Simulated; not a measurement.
System: WSSe/WSSe (bilayer of trigonal-prismatic sheets).

The cell holds 6 atoms: 2 W, 2 S and 2 Se. Cell: a = 3.219 Å, b = 3.219 Å, c = 43.400 Å, α = 90.0°, β = 90.0°, γ = 120.0°. Regions: layer 1 (WSSe), 3 atoms (1 W, 1 S and 1 Se); layer 2 (WSSe), 3 atoms (1 W, 1 S and 1 Se). Vacuum lies along c.

```xyz
6
Lattice="3.2187 0.0000 0.0000 -1.6094 2.7875 0.0000 0.0000 0.0000 43.4000" Properties=species:S:1:pos:R:3
W     0.0000    1.8583   18.3706
S     1.6094    0.9292   19.9117
Se    1.6094    0.9292   16.6515
W     0.0000    1.8583   25.2051
S     1.6094    0.9292   26.7485
Se    1.6094    0.9292   23.4868
```

The structure was relaxed with PBE-D3(BJ). At the settings of the band run the largest force is still 0.12 eV/Å. The runs that relaxed it are not among those shown. Spin-orbit coupling is left out unless a run names it.

Gaps computed with an electronic-structure code without a self-energy: PBE 1.09 eV and PBE+SOC 0.77 eV.

What gap should G0W0 on PBE give (6×6×1 mesh, 574 empty bands, screening to 75 eV, PAW set soft_1 files)?

About 1.65 eV: on its mesh the run moves the gap from 1.10 eV by +0.55 eV. Spin-orbit coupling is not in that value; its −0.33 eV at the PBE level would bring it to about 1.32 eV. Bands and cutoff are finite, so the gap is not at the basis limit. The miss can reach some tenths of an eV and take either sign; the mesh is an error of its own. The mesh in the plane is coarse for a sheet; gap and any exciton binding can still move on denser ones. The many-body steps are scalar-relativistic: spin-orbit coupling is not in them.

Wall times of the underlying runs (WSeS, 6 atoms, cutoff 420 eV), all on 4 threads of Arm Neoverse V1, shared host:

| run | level | k-mesh | empty bands | screening cutoff | frequencies | wall time |
| --- | --- | --- | --- | --- | --- | --- |
| SCF and bands | PBE | 9×9×1 | – | – | – | 16 s |
| G0W0 | PBE | 6×6×1 | 574 | 75 eV | contour deformation | 13 min |
| SCF and bands | PBE, spin-orbit | 9×9×1 | – | – | – | 79 s |

[Paths, hosts, dates, memory and timing lines, banners, echoed tables and standing remarks are left out of the program output.]

[Logs are printed without paths, hosts, clocks, repeated set-up lines and the standing remarks that a program may print on its own settings, such as how far it seeks lower states.]

[Runs of the session that timed out or met a known fault of the program may be left out.]

[Cells called generated may have been cut or substituted from an entry of the Crystallography Open Database or the Materials Project.]

[Hosts, paths, dates, database ids (printed as entryN), source tags and the programs' standing remarks are cut or masked in the printed files.]
